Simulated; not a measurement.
# Simulated STM of Ag(110)-(1x3)-F, longbridge site, part 2 of 3

Wanted: filled- and empty-state images of Ag(110)-(1x3)-F, longbridge site.

Plane-wave DFT, PBE-D3(BJ), built-in PAW (the session's first sound run).

So far, work function, upper face (eV): step 2 (relaxation) 4.84.

## 3. Images and spectra

This step: plane-wave DFT, PBE-D3(BJ), built-in PAW; Tersoff-Hamann images.

In the Tersoff-Hamann model the current follows the density of the states between the Fermi level and the bias, at the tip's place. That density is a faint tail, so the mesh is dense, empty bands are added and converged tightly, and narrow windows give the spectrum.

input.yaml reads:

```yaml
crystal:
  lattice:
    - [12.27, 0.0, 0.0]
    - [0.0, 2.8920667351, 0.0]
    - [0.0, 0.0, 23.2841334701]
  atoms:
    - { symbol: Ag, position: [1.7e-09, 0.0, 0.3650554577] }
    - { symbol: Ag, position: [0.3333333317, 0.0, 0.3650554577] }
    - { symbol: Ag, position: [0.6666666667, 0.0, 0.3650554577] }
    - { symbol: Ag, position: [0.1666666667, 0.5, 0.4271592662] }
    - { symbol: Ag, position: [0.5000000017, 0.5, 0.4271592662] }
    - { symbol: Ag, position: [0.8333333317, 0.5, 0.4271592662] }
    - { symbol: Ag, position: [-0.0010216179, 0.0, 0.4900874466] }
    - { symbol: Ag, position: [0.3343549513, 0.0, 0.4900874466] }
    - { symbol: Ag, position: [0.6666666667, 0.0, 0.4887873736] }
    - { symbol: Ag, position: [0.1666666667, 0.5, 0.5506594577] }
    - { symbol: Ag, position: [0.5014278354, 0.5, 0.5531576919] }
    - { symbol: Ag, position: [0.8319054979, 0.5, 0.5531576919] }
    - { symbol: Ag, position: [-0.0079269987, 0.0, 0.6131123439] }
    - { symbol: Ag, position: [0.341260332, 0.0, 0.6131123439] }
    - { symbol: Ag, position: [0.6666666667, 0.0, 0.6122368066] }
    - { symbol: F, position: [0.1666666667, 0.0, 0.6457361377] }
kpoints:
  mp_grid: { grid: [6, 20, 1] }
hamiltonian:
  xc: pbe
  dispersion: d3bj
scf:
  occupations: { method: fermi_dirac, width: 0.05 }
  convergence: { dr2_threshold: 1.0e-09 }
  n_extra_bands: 31
efield:
  axis: 3
  dipole_correction: true
  ramp_position: 0.97
  ramp_width: 0.06
output:
  band_densities:
    - { e_range: [-0.05, 0] }
    - { e_range: [-0.4, 0] }
    - { e_range: [-1.2, 0] }
    - { e_range: [0, 0.05] }
    - { e_range: [0, 0.4] }
    - { e_range: [0, 1.2] }
    - { e_range: [-2.0, -1.8] }
    - { e_range: [-1.8, -1.6] }
    - { e_range: [-1.6, -1.4] }
    - { e_range: [-1.4, -1.2] }
    - { e_range: [-1.2, -1.0] }
    - { e_range: [-1.0, -0.8] }
    - { e_range: [-0.8, -0.6] }
    - { e_range: [-0.6, -0.4] }
    - { e_range: [-0.4, -0.2] }
    - { e_range: [-0.2, 0.0] }
    - { e_range: [0.0, 0.2] }
    - { e_range: [0.2, 0.4] }
    - { e_range: [0.4, 0.6] }
    - { e_range: [0.6, 0.8] }
    - { e_range: [0.8, 1.0] }
    - { e_range: [1.0, 1.2] }
    - { e_range: [1.2, 1.4] }
    - { e_range: [1.4, 1.6] }
    - { e_range: [1.6, 1.8] }
    - { e_range: [1.8, 2.0] }
  band_residual_tolerance: 0.0001
  dos: { projected: true, e_range: [-5, 4] }
  write_potential: true
  write_density: true
  volumetric_format: npy
basis:
  ecutwfc: "600 eV"
```

Started as:

```bash
> dft run input.yaml --threads 4 --pin off --max-ram 12288MiB --backend cpu --events-out ev --progress --plain --runs-dir out
```

Numbers of over 12 decimals in the logs are rounded to 6 here.

The log of the run:

```text
[...]
Crystal: 16 atoms, lattice volume = 826.253 Å³
Basis set: ecut = 600 eV, 27539 PW (Γ)
Bands: 177, of which v1, the nominal top of the filled ones, is band 146 counted from 1 (145 counted from 0)
Symmetry: 4 space group operations
[...]
k-points: 44 of 120
[...]
SCF iter   1: F=—  HF=-114668.472391 eV  |F-HF|=—  |Δ(HF+E_count)|=         —  Δρ=1.35e-3  dr2=3.13e-2  ethr=1.77e-3  p=-0.132 e·Å  D=-2.89e-2 V/Å  ΔV_dip=0.67 eV  dr2_dipole=1.44e-4  V_vac-E_F(+/−)=4.74/4.07 eV  ⟨swp⟩=7.0  Hψ=31643  notcnv=0  defer=460
[...]
SCF iter  10: F=-114668.489239 eV  HF=-114668.489239 eV  |F-HF|=5.24e-10  |Δ(HF+E_count)|=  6.26e-10  Δρ=1.36e-7  dr2=1.89e-10  ethr=1.00e-12  p=-0.129 e·Å  D=-2.83e-2 V/Å  ΔV_dip=0.66 eV  dr2_dipole=9.97e-14  V_vac-E_F(+/−)=4.83/4.17 eV  ⟨swp⟩=24.9  Hψ=37913  notcnv=0
SCF 1 converged in 10 iterations: F = -114668.489239 eV  dr2 = 1.89e-10
[...]
WARN: The input density's exchange-correlation potential varies sharply where the density is thin. Do not read a vacuum level from v_tot or v_xc, or from such a field of the output density. On a cell that repeats whose density bears no net charge and no dipole along the vacuum's axis use v_es (v_loc + v_h of the components); under efield.dipole_correction with no amplitude use v_es + v_field, which holds any external [...]
SCF converged after 10 iterations
Free energy (F): -114668.489239 eV
[...]
Internal energy: -114668.453514 eV  (E = F + TS)
E sigma→0 (E₀):  -114668.471377 eV
Entropy (-TS):   -0.035725 eV (-2.233 meV/atom)
Fermi energy:    2.364004 eV
Dipole field:    D = -0.028302 V/Å  (p = -0.129234 e·Å, saw-weighted, corrected)
Work function:   Φ+ = 4.8288 eV   Φ− = 4.1697 eV
[...]
--- Band table (eV; the first three rows and the last of 44) ---
  k-point 0: bands = [... 142 lower, -0.2598, 0.2685, 0.2689, 0.9805, 1.0354, 1.3766, 1.7415, 2.2718, ... 27 higher]
  k-point 1: bands = [... 142 lower, -0.1591, 0.2108, 0.3411, 1.0324, 1.1382, 1.4661, 1.8303, 2.3466, ... 27 higher]
  k-point 2: bands = [... 142 lower, 0.0604, 0.1232, 0.4803, 1.1812, 1.4045, 1.7068, 2.0714, 2.5538, ... 27 higher]
  k-point 43: bands = [... 142 lower, 2.4599, 2.9608, 3.2226, 3.5000, 3.7021, 3.8676, 3.9934, 4.8218, ... 27 higher]
--- Band densities, each state counted as filled ---
  window                                       electrons  max residual (eV)  cut levels
  e_range: [-0.05, 0]                           0.233333             2.6e-6           0
  e_range: [-0.4, 0]                            1.650000             2.6e-6           0
  e_range: [-1.2, 0]                            4.766667             2.6e-6           0
  e_range: [0, 0.05]                            0.200000             2.6e-6           0
  e_range: [0, 0.4]                             1.800000             1.6e-5           0
  e_range: [0, 1.2]                             5.483333             4.8e-5           0
  e_range: [-2, -1.8]                           1.166667             2.2e-6           0
  e_range: [-1.8, -1.6]                         0.550000             7.9e-7           0
  e_range: [-1.6, -1.4]                         0.766667             9.0e-7           0
  e_range: [-1.4, -1.2]                         0.800000             8.2e-7           0
  e_range: [-1.2, -1]                           1.000000             2.1e-6           0
  e_range: [-1, -0.8]                           0.850000             8.5e-7           0
  e_range: [-0.8, -0.6]                         0.683333             2.2e-6           0
  e_range: [-0.6, -0.4]                         0.583333             8.0e-7           0
  e_range: [-0.4, -0.2]                         0.933333             2.0e-6           0
  e_range: [-0.2, 0]                            0.716667             2.6e-6           0
  e_range: [0, 0.2]                             0.900000             1.6e-5           0
  e_range: [0.2, 0.4]                           0.900000             1.5e-5           0
  e_range: [0.4, 0.6]                           0.716667             1.5e-5           0
  e_range: [0.6, 0.8]                           0.883333             4.8e-5           0
  e_range: [0.8, 1]                             1.083333             4.8e-5           0
  e_range: [1, 1.2]                             1.000000             4.5e-5           0
  e_range: [1.2, 1.4]                           1.216667             3.9e-5           0
  e_range: [1.4, 1.6]                           0.816667             3.4e-5           0
  e_range: [1.6, 1.8]                           1.316667             3.3e-5           0
  e_range: [1.8, 2]                             0.933333             2.8e-5           0
```

It took 9.3 min on 4 threads of Arm Neoverse V1, shared host; peak memory 8.8 GiB; 36 min of CPU time.

Numbers from this step:

| Item | Value |
| --- | --- |
| energy at zero smearing | -114668.4714 eV |
| work function, upper face | 4.829 eV |
| work function, lower face | 4.170 eV |
| dipole along the normal | -0.1292 e·Å |
| decay constant at -0.05 V | 1.219 Å⁻¹ |
| decay constant at -0.4 V | 1.249 Å⁻¹ |
| decay constant at -1.2 V | 1.259 Å⁻¹ |
| decay constant at +0.05 V | 1.258 Å⁻¹ |
| decay constant at +0.4 V | 1.249 Å⁻¹ |
| decay constant at +1.2 V | 1.048 Å⁻¹ |
| step between the vacuum levels | 0.6590 eV |

Tip height over the top atom over a1 and a2. Constant current at the density 2.268e-07 e/Å^3, sample bias +0.05 V.

Values in Å, 12 rows by 16 columns, each cell a mean:
```
3.09 2.93 2.84 2.84 2.93 3.11 3.23 3.36 3.56 3.80 3.91 3.91 3.78 3.57 3.35 3.24
3.09 2.92 2.81 2.82 2.92 3.10 3.23 3.36 3.55 3.80 3.91 3.91 3.78 3.56 3.34 3.23
3.09 2.90 2.78 2.78 2.90 3.10 3.22 3.35 3.55 3.79 3.91 3.91 3.78 3.56 3.34 3.23
3.08 2.89 2.73 2.74 2.89 3.10 3.22 3.35 3.55 3.79 3.90 3.90 3.77 3.55 3.33 3.23
3.08 2.88 2.68 2.69 2.87 3.09 3.22 3.34 3.54 3.78 3.90 3.90 3.77 3.55 3.33 3.22
3.08 2.87 2.66 2.67 2.87 3.09 3.21 3.34 3.54 3.78 3.90 3.90 3.77 3.55 3.32 3.22
3.08 2.87 2.67 2.67 2.87 3.09 3.21 3.34 3.54 3.78 3.90 3.90 3.77 3.55 3.33 3.22
3.08 2.88 2.70 2.71 2.88 3.09 3.22 3.34 3.54 3.79 3.90 3.90 3.77 3.55 3.33 3.22
3.08 2.90 2.75 2.76 2.89 3.10 3.22 3.35 3.55 3.79 3.90 3.91 3.78 3.56 3.33 3.23
3.09 2.91 2.80 2.80 2.91 3.10 3.23 3.35 3.55 3.79 3.91 3.91 3.78 3.56 3.34 3.23
3.09 2.92 2.83 2.83 2.92 3.11 3.23 3.36 3.56 3.80 3.91 3.91 3.78 3.56 3.34 3.24
3.09 2.93 2.84 2.84 2.93 3.11 3.23 3.36 3.56 3.80 3.91 3.91 3.78 3.57 3.35 3.24
```
Columns: a1 from 0 to 0.96; rows upwards: a2 from 0 to 0.958.

Tip height over the top atom over a1 and a2. Constant current at the density 2.227e-06 e/Å^3, sample bias +0.4 V.

Values in Å, 12 rows by 16 columns, each cell a mean:
```
3.46 3.35 3.26 3.27 3.35 3.47 3.53 3.52 3.52 3.60 3.67 3.67 3.60 3.53 3.52 3.53
3.46 3.35 3.25 3.25 3.35 3.47 3.52 3.52 3.52 3.60 3.67 3.67 3.60 3.52 3.52 3.52
3.45 3.33 3.23 3.23 3.33 3.46 3.52 3.51 3.52 3.60 3.66 3.66 3.59 3.52 3.51 3.52
3.45 3.32 3.20 3.20 3.32 3.45 3.52 3.51 3.52 3.59 3.66 3.66 3.59 3.52 3.51 3.52
3.44 3.31 3.17 3.18 3.31 3.45 3.51 3.51 3.51 3.59 3.66 3.66 3.59 3.51 3.51 3.51
3.44 3.30 3.16 3.16 3.30 3.45 3.51 3.50 3.51 3.59 3.66 3.66 3.58 3.51 3.51 3.51
3.44 3.30 3.16 3.17 3.30 3.45 3.51 3.51 3.51 3.59 3.66 3.66 3.58 3.51 3.51 3.51
3.44 3.31 3.18 3.19 3.31 3.45 3.51 3.51 3.51 3.59 3.66 3.66 3.59 3.51 3.51 3.52
3.45 3.33 3.21 3.22 3.33 3.46 3.52 3.51 3.52 3.60 3.66 3.66 3.59 3.52 3.51 3.52
3.46 3.34 3.24 3.24 3.34 3.46 3.52 3.51 3.52 3.60 3.66 3.67 3.59 3.52 3.52 3.52
3.46 3.35 3.26 3.26 3.35 3.47 3.52 3.52 3.52 3.60 3.67 3.67 3.60 3.52 3.52 3.53
3.46 3.36 3.27 3.27 3.36 3.47 3.53 3.52 3.53 3.60 3.67 3.67 3.60 3.53 3.52 3.53
```
Columns: a1 from 0 to 0.96; rows upwards: a2 from 0 to 0.958.

Tip height over the top atom over a1 and a2. Constant current at the density 2.131e-06 e/Å^3, sample bias -0.4 V.

Ten even steps from '_' (3.25 Å) to '@' (3.60 Å):
```
##**==::::::--++##%%@@%%####%%@@@@@@@@%%####%%@@%%
##**==::::::--++##%%@@%%####%%@@@@@@@@%%####%%@@%%
##**==::::::--++##%%@@%%####%%@@@@@@@@%%####%%%%%%
##**==::..::--++##%%@@%%####%%@@@@@@@@%%####%%%%%%
##++--::....--++##%%%%%%######%%@@@@@@%%####%%%%%%
##++--::....--++##%%%%%%######%%@@@@@@%%####%%%%%%
##++--..__..::++##%%%%%%######%%@@@@@@%%####%%%%%%
##++--..__..::==##%%%%%%######%%@@@@@@%%####%%%%%%
##++--..____::==**%%%%%%######%%@@@@@@%%####%%%%%%
##++--..____::==**%%%%%%######%%@@@@@@%%####%%%%%%
##++--______::==**%%%%%%######%%@@@@@@%%####%%%%%%
##++--______::==**%%%%%%######%%@@@@@@%%####%%%%%%
##++--______::==**%%%%%%######%%@@@@@@%%####%%%%%%
##++--..____::==**%%%%%%######%%@@@@@@%%####%%%%%%
##++--..____::==**%%%%%%######%%@@@@@@%%####%%%%%%
##++--..__..::==##%%%%%%######%%@@@@@@%%####%%%%%%
##++--..__..::++##%%%%%%######%%@@@@@@%%####%%%%%%
##++--::....--++##%%%%%%######%%@@@@@@%%####%%%%%%
##++--::....--++##%%%%%%######%%@@@@@@%%####%%%%%%
##**==::..::--++##%%@@%%####%%@@@@@@@@%%####%%%%%%
##**==::::::--++##%%@@%%####%%@@@@@@@@%%####%%%%%%
##**==::::::--++##%%@@%%####%%@@@@@@@@%%####%%@@%%
##**==::::::--++##%%@@%%####%%@@@@@@@@%%####%%@@%%
##**==::::::--++##%%@@%%####%%@@@@@@@@%%####%%@@%%
```
Columns: a1 from 0 to 0.96; rows upwards: a2 from 0 to 0.958.

Tip height over the top atom over a1 and a2. Constant current at the density 6.696e-06 e/Å^3, sample bias -1.2 V.

Ten even steps from '0' (3.14 Å) to '9' (3.65 Å):
```
6532123467787889999887787
6532123467787889999887787
6532122467787889999887777
6532112467777889999887777
6531112467777889999887777
6431112467777889999887777
6431012457777789999887777
6421002457777789999887777
6421002457777789999887777
6420002457777789999887777
6420002457777789999887777
6420001457777789999887777
6420002457777789999887777
6420002457777789999887777
6421002457777789999887777
6421002457777789999887777
6431012457777789999887777
6431112467777889999887777
6531112467777889999887777
6532112467777889999887777
6532122467787889999887777
6532123467787889999887787
6532123467787889999887787
6532223467787889999887787
```
Columns: a1 from 0 to 0.96; rows upwards: a2 from 0 to 0.958.

Density over a1 and a2. Constant height 3.5 Å over the top atom, sample bias -1.2 V.

Values in units of 1e-6 e/Å³, 12 rows by 16 columns, each cell a mean:
```
5.9 4.5 3.6 3.7 4.5 6.1 7.3 7.5 7.6 8.5 9.6 9.6 8.5 7.6 7.5 7.3
5.9 4.5 3.5 3.6 4.4 6.0 7.2 7.5 7.5 8.5 9.5 9.6 8.4 7.6 7.5 7.3
5.8 4.4 3.4 3.5 4.4 6.0 7.2 7.4 7.5 8.4 9.5 9.5 8.4 7.5 7.4 7.2
5.8 4.3 3.3 3.3 4.3 5.9 7.1 7.4 7.4 8.4 9.4 9.4 8.3 7.5 7.4 7.2
5.7 4.2 3.2 3.2 4.2 5.9 7.1 7.3 7.4 8.3 9.3 9.4 8.2 7.4 7.3 7.1
5.7 4.2 3.1 3.2 4.1 5.8 7.1 7.3 7.4 8.3 9.3 9.3 8.2 7.4 7.3 7.1
5.7 4.2 3.1 3.2 4.1 5.8 7.1 7.3 7.4 8.3 9.3 9.3 8.2 7.4 7.3 7.1
5.7 4.2 3.2 3.3 4.2 5.9 7.1 7.4 7.4 8.3 9.4 9.4 8.3 7.4 7.4 7.1
5.8 4.3 3.3 3.4 4.3 5.9 7.2 7.4 7.5 8.4 9.4 9.5 8.3 7.5 7.4 7.2
5.9 4.4 3.5 3.5 4.4 6.0 7.2 7.5 7.5 8.5 9.5 9.5 8.4 7.5 7.5 7.3
5.9 4.5 3.6 3.6 4.5 6.1 7.3 7.5 7.6 8.5 9.6 9.6 8.4 7.6 7.5 7.3
6.0 4.5 3.6 3.7 4.5 6.1 7.3 7.5 7.6 8.5 9.6 9.6 8.5 7.6 7.5 7.3
```
Columns: a1 from 0 to 0.96; rows upwards: a2 from 0 to 0.958.

Table of local density of states 4 A over the top atom by energy, zero at the Fermi level; values in e/(Å³ eV):

| energy (eV) | mean over the cell | over F (atom 16) | over Ag (atom 13) |
| --- | --- | --- | --- |
| -1.90 | 2.1e-7 | 6.6e-7 | 2.0e-7 |
| -1.70 | 2.1e-7 | 3.1e-7 | 1.3e-7 |
| -1.50 | 3.2e-7 | 3.3e-7 | 1.5e-7 |
| -1.30 | 2.4e-6 | 6.2e-7 | 1.3e-6 |
| -1.10 | 2.0e-6 | 7.9e-7 | 1.5e-6 |
| -0.90 | 2.0e-6 | 9.5e-7 | 1.8e-6 |
| -0.70 | 1.1e-6 | 4.6e-7 | 8.9e-7 |
| -0.50 | 1.3e-6 | 8.4e-7 | 1.4e-6 |
| -0.30 | 1.9e-6 | 1.1e-6 | 2.0e-6 |
| -0.10 | 1.2e-6 | 9.8e-7 | 1.2e-6 |
| -0.03 | 2.0e-6 | 2.1e-6 | 2.1e-6 |
| 0.03 | 1.3e-6 | 2.7e-7 | 4.8e-7 |
| 0.10 | 1.4e-6 | 9.3e-7 | 1.3e-6 |
| 0.30 | 1.8e-6 | 8.6e-7 | 1.7e-6 |
| 0.50 | 2.1e-6 | 1.2e-6 | 1.2e-6 |
| 0.70 | 5.0e-6 | 1.3e-6 | 2.3e-6 |
| 0.90 | 1.9e-5 | 3.1e-6 | 8.6e-6 |
| 1.10 | 1.6e-5 | 3.2e-6 | 9.9e-6 |
| 1.30 | 1.8e-5 | 5.3e-6 | 1.2e-5 |
| 1.50 | 2.1e-5 | 9.4e-6 | 2.0e-5 |
| 1.70 | 2.8e-5 | 1.7e-5 | 2.7e-5 |
| 1.90 | 2.5e-5 | 2.4e-5 | 3.0e-5 |

States from -0.4 to 0 eV. The planar mean of the window's density by height over the top atom:

| height over the top atom (Å) | planar mean of the window's density (e/Å³) |
| --- | --- |
| 1.50 | 2.5e-4 |
| 1.75 | 1.4e-4 |
| 2.00 | 7.9e-5 |
| 2.25 | 4.4e-5 |
| 2.50 | 2.4e-5 |
| 2.75 | 1.3e-5 |
| 3.00 | 7.3e-6 |
| 3.25 | 4.0e-6 |
| 3.50 | 2.1e-6 |
| 3.75 | 1.1e-6 |
| 4.00 | 6.1e-7 |
| 4.25 | 3.3e-7 |
| 4.50 | 1.7e-7 |
| 4.75 | 9.3e-8 |
| 5.00 | 5.0e-8 |
| 5.25 | 2.6e-8 |
| 5.50 | 1.4e-8 |
| 5.75 | 7.6e-9 |
| 6.00 | 4.1e-9 |
| 6.25 | 2.2e-9 |
| 6.50 | 1.2e-9 |
| 6.75 | 7.1e-10 |

Projected DOS per atom over height of the atomic layer and energy from the Fermi level. Layers: Ag3 Ag3 Ag3 Ag3 Ag3 F from below.

Values in states/eV, 22 rows by 6 columns, each cell a mean:
```
0.06 0.06 0.08 0.09 0.10 0.04
0.08 0.08 0.10 0.11 0.13 0.05
0.11 0.09 0.08 0.13 0.16 0.05
0.12 0.11 0.11 0.13 0.19 0.05
0.19 0.19 0.18 0.20 0.23 0.05
0.22 0.18 0.15 0.19 0.24 0.05
0.26 0.21 0.19 0.21 0.24 0.06
0.29 0.21 0.19 0.20 0.26 0.07
0.21 0.16 0.16 0.14 0.19 0.07
0.24 0.20 0.21 0.17 0.25 0.08
0.27 0.21 0.23 0.19 0.25 0.09
0.30 0.20 0.21 0.16 0.27 0.12
0.34 0.20 0.26 0.18 0.31 0.16
0.24 0.19 0.18 0.18 0.23 0.28
0.23 0.20 0.18 0.27 0.52 1.49
0.21 0.21 0.21 0.41 0.80 2.60
1.44 1.47 1.86 2.39 2.65 1.57
4.75 4.01 2.62 3.45 4.66 0.72
4.61 2.67 3.11 2.53 3.98 0.69
4.50 2.14 2.65 2.18 3.34 0.78
3.57 3.35 3.41 3.42 2.92 1.04
3.10 3.96 2.48 3.48 2.59 1.01
```
Columns: height of the atomic layer (Å) from 8.5 to 15.0 (not evenly spaced); rows upwards: energy from the Fermi level (eV) from -4.97 to 3.92.

Band density in the ca plane at fractional y = 0.000, with atoms of Ag and F within 0.2 Å of it.

Values in units of 1e-3 Å⁻³, 13 rows by 16 columns, each cell a mean:
```
0.5 1.4 1.5 0.7 1.8 1.7 0.4 2.3 0.9 0.2 0.0 0.0 0.0 0.0 0.0 0.0
0.4 1.3 1.5 0.8 0.7 0.6 0.5 0.6 0.4 0.1 0.0 0.0 0.0 0.0 0.0 0.0
0.3 1.0 1.3 0.6 0.6 0.6 0.6 0.5 0.4 0.1 0.0 0.0 0.0 0.0 0.0 0.0
0.2 1.1 1.3 0.6 1.4 1.1 0.4 1.3 1.0 0.2 0.0 0.0 0.0 0.0 0.0 0.0
0.2 1.3 2.2 0.6 2.3 2.0 0.3 2.2 1.0 0.3 0.0 0.0 0.0 0.0 0.0 0.0
0.3 1.0 1.1 0.6 0.8 0.6 0.6 0.7 0.7 0.1 0.0 0.0 0.0 0.0 0.0 0.0
0.3 1.1 1.5 0.6 0.5 0.6 0.5 0.4 0.3 0.1 0.0 0.0 0.0 0.0 0.0 0.0
0.4 1.3 1.1 0.8 1.1 0.9 0.5 1.3 0.7 0.2 0.0 0.0 0.0 0.0 0.0 0.0
0.5 1.5 2.5 0.6 2.5 2.5 0.4 2.6 1.3 0.2 0.0 0.0 0.0 0.0 0.0 0.0
0.4 0.9 0.8 0.5 1.2 0.9 0.5 0.6 0.7 0.1 0.0 0.0 0.0 0.0 0.0 0.0
0.3 1.0 1.3 0.5 0.4 0.4 0.4 0.2 5.6 0.5 0.0 0.0 0.0 0.0 0.0 0.0
0.4 1.0 1.0 0.5 0.7 0.6 0.5 0.3 1.6 0.2 0.0 0.0 0.0 0.0 0.0 0.0
0.4 1.3 1.8 0.5 2.1 1.9 0.4 1.7 1.3 0.2 0.0 0.0 0.0 0.0 0.0 0.0
```
Columns run along c (16.0 Å, from fractional 0.29 to 0.97 of the cell), rows up along a (12.3 Å). Atoms in or near the plane, at fractional coordinates: Ag at (0.37, 0.00), Ag at (0.37, 0.33), Ag at (0.37, 0.67), Ag at (0.49, 0.00), Ag at (0.49, 0.33), Ag at (0.49, 0.67), Ag at (0.61, 0.99), Ag at (0.61, 0.34), Ag at (0.61, 0.67), F at (0.65, 0.17).

(Part 2 of 3 ends here.)

[Logs are printed without paths, hosts, clocks, repeated set-up lines and the standing remarks that a program may print on its own settings, such as how far it seeks lower states.]

[Hosts, paths, dates, database ids (printed as entryN), source tags and the programs' standing remarks are cut or masked in the printed files.]
